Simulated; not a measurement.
# Charge state −1 of V_Ga-O_N in GaN (F-43m), part 2 of 2

How does the lattice of GaN (F-43m) respond to V_Ga-O_N at charge −1, and which states lie at the filling edge? The model is a cell of 54 host atoms with 1 site emptied and O put on another atom's site.

Plane-wave PAW DFT, r2SCAN; relaxation and single points of a defect supercell at fixed charge in a uniform background.

So far: The starting structure; Relaxation, r2SCAN.

## 3. Single point

Level of this step: plane-wave PAW DFT, r2SCAN; single point of a charged defect supercell on the structure relaxed with r2SCAN; PAW set soft_1.

This run also reports how far each state near the gap is spread, and the spin density at the nuclei.

qm1_M1.point/input.yaml

```yaml
crystal:
  checkpoint: "../qm1_M1.relax.run"
  host: checkpoint
total_charge: -1
basis:
  ecutwfc: 500
  xc_grid: 2
hamiltonian:
  xc: r2scan
  pseudopotentials: { kind: paw, paw: { folder: soft_1 } }
kpoints:
  mp_grid: { grid: [2, 2, 2], shift: [0.5, 0.5, 0.5] }
magnetization:
  spin_polarized: true
  initial_magnetization: 1
  spin_locking: { lock_magnetization: hard }
scf:
  occupations: { method: fixed }
  max_iter: 100
output:
  forces: true
  eigenvalues: true
  charged_corrections:
    epsilon: 6.0
    static_epsilon: 10.56
    defect_position: [0.375, 0.541667, 0.708333]
  eigenstates: { localisation: true }
  populations: true
  efg: {}
checkpoint:
  read: "../qm1_M1.relax.run"
  write: "../qm1_M1.point.run"
  compress: false
  write_wavefunctions: false
  write_every: 100000
```

Launch:

```
$ dft run input.yaml --threads 4 --pin off --max-ram 15073MiB --backend cpu --events-out ev --progress --plain --runs-dir out
```

Numbers of over 12 decimals in the logs are rounded to 6 here.

Output:

```text
[...]
crystal.checkpoint: the structure is that of <dir>, a `relax` run, at its step 9: its result, under r2scan at a charge of -1 e; 53 atoms read, 0 with a starting moment; crystal.structure_sha256 for this input is
[...]
Crystal: 53 atoms, lattice volume = 614.353 Å³
Basis set: ecut = 500 eV, 15593 PW (Γ), exchange–correlation on 144×144×144 points (8 copies of the dense FFT grid, shifted against one another)
Bands: 291, of which v1, the nominal top of the filled ones, is band 238 counted from 1 (237 counted from 0)
Symmetry: 1 space group operations
[...]
k-points: 4 of 8 (time reversal used)
[...]
Stability of the state it starts from, as read at its close in the collinear treatment: not read, because the mixer in use, unlike msr1, does not test its closes by its own steps (another_mixer); its run was given moments
Starting moments: Σ|m| = 1 μB on 53 of 53 sites; this step starts from the density that it was given
[...]
SCF iter   1: F=—  HF=-109140.110865 eV  |F-HF|=—  |Δ(HF+E_count)|=         —  Δρ=2.65e-7 (↑1.56e-7 ↓2.65e-7)  dr2=1.27e-9  dr2_τ=6.14e-12  dr2_m=3.66e-11  M=1.000 μB ∫|m|=1.244 μB  β_m=1.20  ethr=1.00e-12  ⟨swp⟩=3.0  Hψ=5738  notcnv=0
[...]
SCF iter   2: F=-109140.110865 eV  HF=-109140.110865 eV  |F-HF|=2.91e-11  |Δ(HF+E_count)|=  2.04e-10  Δρ=1.44e-7 (↑1.44e-7 ↓1.38e-7)  dr2=5.77e-10  dr2_τ=3.01e-12  dr2_m=6.13e-13  M=1.000 μB ∫|m|=1.244 μB  ethr=1.00e-12  ⟨swp⟩=2.0  Hψ=3985  notcnv=0
SCF 1 converged in 2 iterations: F = -109140.110865 eV  dr2 = 5.77e-10
[...]
this state was not tested for a lower state beside it, because the mixer in use, unlike msr1, does not test its closes by its own steps (another_mixer; see scf.mixing.algorithm and scf.lower_state_search)
SCF converged after 2 iterations
Magnetization: 1.0000 μB (238.0000 up, 237.0000 down)
Absolute magnetization: 1.2449 μB (∫|ρ↑−ρ↓|, with the PAW one-centre terms)
[...]
Per-site moments (μB) at R_I (Å): [(4.1291204123229165e-5, 0.801978), (0.000105534, 0.803542), (4.952638296802183e-5, 0.802049), [... 50 left out ...]
Free energy (F): -109140.110865 eV
[...]
Internal energy: -109140.110865 eV  (E = F + TS)
E sigma→0 (E₀):  -109140.110865 eV
Fermi energy:    9.860613 (↑ 9.254180, ↓ 9.860613) eV
[...]
--- Forces (eV/Å), atoms counted from 1 ---
  atom   1  Ga    -0.00199374     0.00107072     0.00056416
  atom   2  N      0.00015215    -0.00022842     0.00040285
  [... 10 atoms left out ...]
  atom  13  Ga     0.00388628     0.00792710    -0.00154018
  [... 4 atoms left out ...]
  atom  18  N      0.00170586    -0.00498222    -0.00095779
  [... 6 atoms left out ...]
  atom  25  Ga    -0.00426534     0.00109416     0.00302755
  [... 3 atoms left out ...]
  atom  29  Ga     0.00079719     0.00367028     0.00416197
  atom  30  O      0.00078533     0.00177732    -0.00179217
  atom  31  Ga    -0.00241198    -0.00185059     0.00975241
  [... 2 atoms left out ...]
  atom  34  N      0.00180722    -0.00050095     0.00297041
  atom  35  N      0.00067897     0.00216256     0.00067153
  [... 10 atoms left out ...]
  atom  46  Ga     0.00517015    -0.00436854    -0.00237591
  [... 3 atoms left out ...]
  atom  50  Ga     0.00492575    -0.00723847    -0.00661418
  [... 3 atoms left out ...]
  max |Σ_I F_I| component: 2.57e-3 eV/Å
--- PAW observables at the nuclei: V_zz in 10²¹ V/m², potentials from the cell's mean, atoms counted from 1 ---
  [... 24 lines on atoms farther from the defect left out ...]
  atom  13  Ga V_zz =    -4.857849   η = 0.1226   by run symmetry: allowed
            electrostatic potential = -4134.888536 V   contact ρ = 191345.904150 e/Å³   contact ρ_s (e/Å³): all electrons -0.539504, valence -0.531445
  [... 8 lines on atoms farther from the defect left out ...]
  atom  18  N  V_zz =    -0.871871   η = 0.4100   by run symmetry: allowed
[...]
atom  25  Ga V_zz =    +5.505647   η = 0.2617   by run symmetry: allowed
[...]
atom  29  Ga V_zz =    +5.601334   η = 0.3034   by run symmetry: allowed
[...]
atom  30  O  V_zz =   -10.029989   η = 0.0012   by run symmetry: allowed
[...]
atom  31  Ga V_zz =    -5.536498   η = 0.1240   by run symmetry: allowed
[...]
atom  34  N  V_zz =    -0.726500   η = 0.6224   by run symmetry: allowed
[...]
atom  35  N  V_zz =    -1.913756   η = 0.0122   by run symmetry: allowed
[...]
atom  46  Ga V_zz =    +5.528759   η = 0.2709   by run symmetry: allowed
[...]
atom  50  Ga V_zz =    -4.684377   η = 0.1310   by run symmetry: allowed
[...]
--- Charged-cell corrections in eV (Makov–Payne, q = -1.000 e, ε = 6.000 of the electrons, 10.560 with the ions) ---
[...]
E_corr1          = +0.407697  (monopole, q²α_M/2εL)
  F Makov-Payne    = n/a  (the rows are of the electrons' constant alone; dft place-levels tells what screens the charge)
[...]
--- Band table (eV; the first three rows and the last of 8) ---
[...]
[... further k-points left out ...]
--- Löwdin populations: 53 sites ---
  site symbol       q [e]    m [muB]
     0     Ga     12.1759     0.0001
     1      N      5.8147     0.0002
  [... 10 atoms left out ...]
    12     Ga     12.1784    -0.0168
  [... 4 atoms left out ...]
    17      N      5.7561     0.3399
  [... 6 atoms left out ...]
    24     Ga     12.1016    -0.0011
  [... 3 atoms left out ...]
    28     Ga     12.1016    -0.0012
    29      O      6.7081     0.0006
    30     Ga     12.1795    -0.0112
  [... 2 atoms left out ...]
    33      N      5.7501     0.3588
    34      N      5.7871     0.2417
  [... 10 atoms left out ...]
    45     Ga     12.1015    -0.0012
  [... 3 atoms left out ...]
    49     Ga     12.1778    -0.0174
  [... 3 atoms left out ...]
  spilling = 0.001824 (of n_electrons = 475.000000)
```

The job ended after 1.9 min (4 threads of Arm Neoverse V2, shared host; peak memory 4.7 GiB).

States next to the filling edge at the first k-point, on the run's own zero (eigenstates.tsv). The participation number counts the atoms that a state is spread over, of 53; bands count from 0.

| spin | band | energy (eV) | occupation | participation | largest share on | share |
| --- | --- | --- | --- | --- | --- | --- |
| down | 231 | 8.434 | 1.00 | 26.7 | N35 | 0.10 |
| down | 232 | 8.441 | 1.00 | 28.1 | N35 | 0.08 |
| down | 233 | 8.759 | 1.00 | 24.6 | N35 | 0.09 |
| down | 234 | 8.793 | 1.00 | 26.6 | N35 | 0.08 |
| down | 235 | 9.074 | 1.00 | 12.2 | N35 | 0.18 |
| down | 236 | 9.806 | 1.00 | 4.1 | N35 | 0.45 |
| down | 237 | 10.086 | 0.00 | 4.0 | N34 | 0.35 |
| down | 238 | 11.836 | 0.00 | 51.2 | N28 | 0.02 |
| down | 239 | 13.577 | 0.00 | 47.6 | Ga25 | 0.03 |
| down | 240 | 13.618 | 0.00 | 46.9 | Ga29 | 0.04 |
| down | 241 | 13.718 | 0.00 | 47.0 | Ga42 | 0.04 |
| up | 232 | 8.375 | 1.00 | 28.4 | N35 | 0.08 |
| up | 233 | 8.489 | 1.00 | 28.5 | N35 | 0.08 |
| up | 234 | 8.704 | 1.00 | 25.4 | N18 | 0.07 |
| up | 235 | 8.884 | 1.00 | 28.1 | N35 | 0.11 |
| up | 236 | 9.113 | 1.00 | 4.1 | N35 | 0.46 |
| up | 237 | 9.179 | 1.00 | 6.6 | N18 | 0.30 |
| up | 238 | 11.807 | 0.00 | 51.3 | N28 | 0.02 |
| up | 239 | 13.563 | 0.00 | 48.5 | Ga25 | 0.03 |
| up | 240 | 13.604 | 0.00 | 46.3 | Ga29 | 0.04 |
| up | 241 | 13.713 | 0.00 | 46.6 | Ga42 | 0.04 |
| up | 242 | 13.716 | 0.00 | 48.4 | Ga27 | 0.03 |

Under r2SCAN at the first k-point of a 2×2×2 shifted mesh, the highest filled state is spin down, spread over 4 of 53 atoms, and the lowest empty one, 0.28 eV above it, is spin down, spread over 4 of 53 atoms.

Valence electrons by atom (Löwdin), nearest atoms first, with the excess over far atoms of the same element, which can also hold differences between inequivalent host sites (the log counts sites from 0):

| atom | distance from the centre (Å) | electrons | excess |
| --- | --- | --- | --- |
| O30 | 1.19 | 6.708 | - |
| Ga29 | 2.47 | 12.102 | -0.075 |
| Ga25 | 2.47 | 12.102 | -0.075 |
| Ga46 | 2.47 | 12.102 | -0.075 |
| N35 | 2.57 | 5.787 | -0.028 |
| N18 | 2.57 | 5.756 | -0.059 |
| N34 | 2.58 | 5.750 | -0.065 |
| Ga13 | 3.29 | 12.178 | 0.002 |

The largest moments in the atoms' spheres: N34 0.25, N18 0.24, N35 0.17, N49 0.06, N32 0.04, N53 0.04 μB.

Isotropic hyperfine couplings from the contact spin densities (Fermi contact term with core polarisation, no dipolar part), the largest:

| atom | isotope | distance from the centre (Å) | contact spin density (e/Å³) | A (MHz) |
| --- | --- | --- | --- | --- |
| Ga50 | 69Ga | 3.29 | -0.554 | -88.4 |
| Ga13 | 69Ga | 3.29 | -0.540 | -86.0 |
| Ga33 | 69Ga | 3.30 | -0.474 | -75.6 |
| Ga17 | 69Ga | 3.30 | -0.453 | -72.3 |
| Ga21 | 69Ga | 3.98 | -0.384 | -61.2 |
| Ga5 | 69Ga | 3.98 | -0.367 | -58.5 |
| Ga31 | 69Ga | 3.29 | -0.357 | -56.9 |
| Ga52 | 69Ga | 3.30 | -0.352 | -56.1 |
| Ga23 | 69Ga | 3.98 | -0.267 | -42.6 |
| N34 | 14N | 2.58 | 0.473 | 22.7 |

## 4. What came out

```yaml
charge: −1
total_moment: 1.00 μB, locked in the input
energy_gained_in_the_first_finished_relaxation_of_this_state_as_set_up: 2.26 eV, from the randomly displaced start
largest_displacement_from_the_ideal_sites: 0.21 Å
atoms_nearest_to_the_centre: O 1.19, Ga 2.47, Ga 2.47, Ga 2.47, N 2.57, N 2.57, N 2.58 Å
highest_filled_state_at_the_first_k_point: spin down, spread over 4 of 53 atoms
lowest_empty_state_at_the_first_k_point: 0.28 eV above it, spin down, spread over 4 of 53 atoms
largest_moment_in_an_atom_s_sphere: 0.25 μB on N34; 1 other comes within a tenth of that
largest_contact_hyperfine_coupling: -88 MHz (69Ga, Ga50)
```

**Reading.** At charge −1 the cell relaxes by 2.26 eV from its start (a figure that depends in part on that start) in its first finished relaxation; after the last one (r2SCAN) atoms stand up to 0.21 Å from the ideal sites; at the first k-point the highest filled state is spread over 4 of 53 atoms and the lowest empty one lies 0.28 eV above it. The energy fell by 2.257 eV from the randomly displaced start; against the sites as typed, O30 ends farthest off, by 0.21 Å, once the mean shift is taken out. Limits: r2SCAN makes the gap too small and tends to spread out bound carriers.

[Logs are printed without paths, hosts, clocks, repeated set-up lines and the standing remarks that a program may print on its own settings, such as how far it seeks lower states.]

[Hosts, paths, dates, database ids (printed as entryN), source tags and the programs' standing remarks are cut or masked in the printed files.]

[A defect's name tells the site on which it was built; relaxed atoms can leave that site.]

[For some hosts the program warned that the k-mesh of the response run may be too coarse for force constants and the static dielectric constant; such warnings are not shown here.]
